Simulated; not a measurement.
Computed results, one entry a study.

```yaml
crystal:
  lattice:
    - [2.753, -1.8235, 0.0]
    - [2.753, 1.8235, 0.0]
    - [-1.205038988, 0.0, 6.108269562]
  atoms:
    - { symbol: Cu, position: [0.5671, 0.5671, 0.4408], spin: 0.6 }
    - { symbol: Cu, position: [0.8818, 0.8818, 0.1907], spin: 0.6 }
    - { symbol: O, position: [0.4255, 0.4255, 0.1545] }
    - { symbol: O, position: [0.6731, 0.6731, 0.7581] }
    - { symbol: Be, position: [0.3239, 0.3239, 0.818] }
magnetization:
  spin_polarized: true
kpoints:
  mp_grid: { grid: [9, 9, 5] }
scf:
  occupations: { method: fermi_dirac, width: 0.05 }
hamiltonian:
  xc: pbesol
  pseudopotentials: { kind: paw, paw: { folder: soft_1 }, xc_functional: pbe }
relax:
  f_tol: 0.015
  max_steps: 70
  cell: {}
output:
  forces: true
  stress: true
# title: BeCu2O2, from a guessed structure to a relaxed one
# method: DFT, PBEsol, plane-wave PAW, files of the set soft_1, scalar-relativistic, ferromagnetic start, cell and ions relaxed at zero pressure; PAW set soft_1
# program: unnamed code
# settings: cutoff 420 eV, 9×9×5 k-mesh, Fermi-Dirac occupations, smearing width 0.05 eV, collinear spin, PAW set soft 1, starting moments 0.6 0.6 0 0 0 μB
# cost: 1 run, 3.7 min in all on 4 threads of Arm Neoverse V2, shared host (the runs of this entry)
# notes: The program’s warnings: seeded moment not kept.
# space group, relaxed: Cm
# conventional cell: a = 4.705, b = 3.576, c = 6.186 Å; α = 90.0°, β = 107.8°, γ = 90.0°
# volume per atom: 9.91 Å³ (guess 12.27)
# total moment: 0.00 μB in the cell of 5 atoms
```

[Logs are printed without paths, hosts, clocks, repeated set-up lines and the standing remarks that a program may print on its own settings, such as how far it seeks lower states.]

[Hosts, paths, dates, database ids (printed as entryN), source tags and the programs' standing remarks are cut or masked in the printed files.]
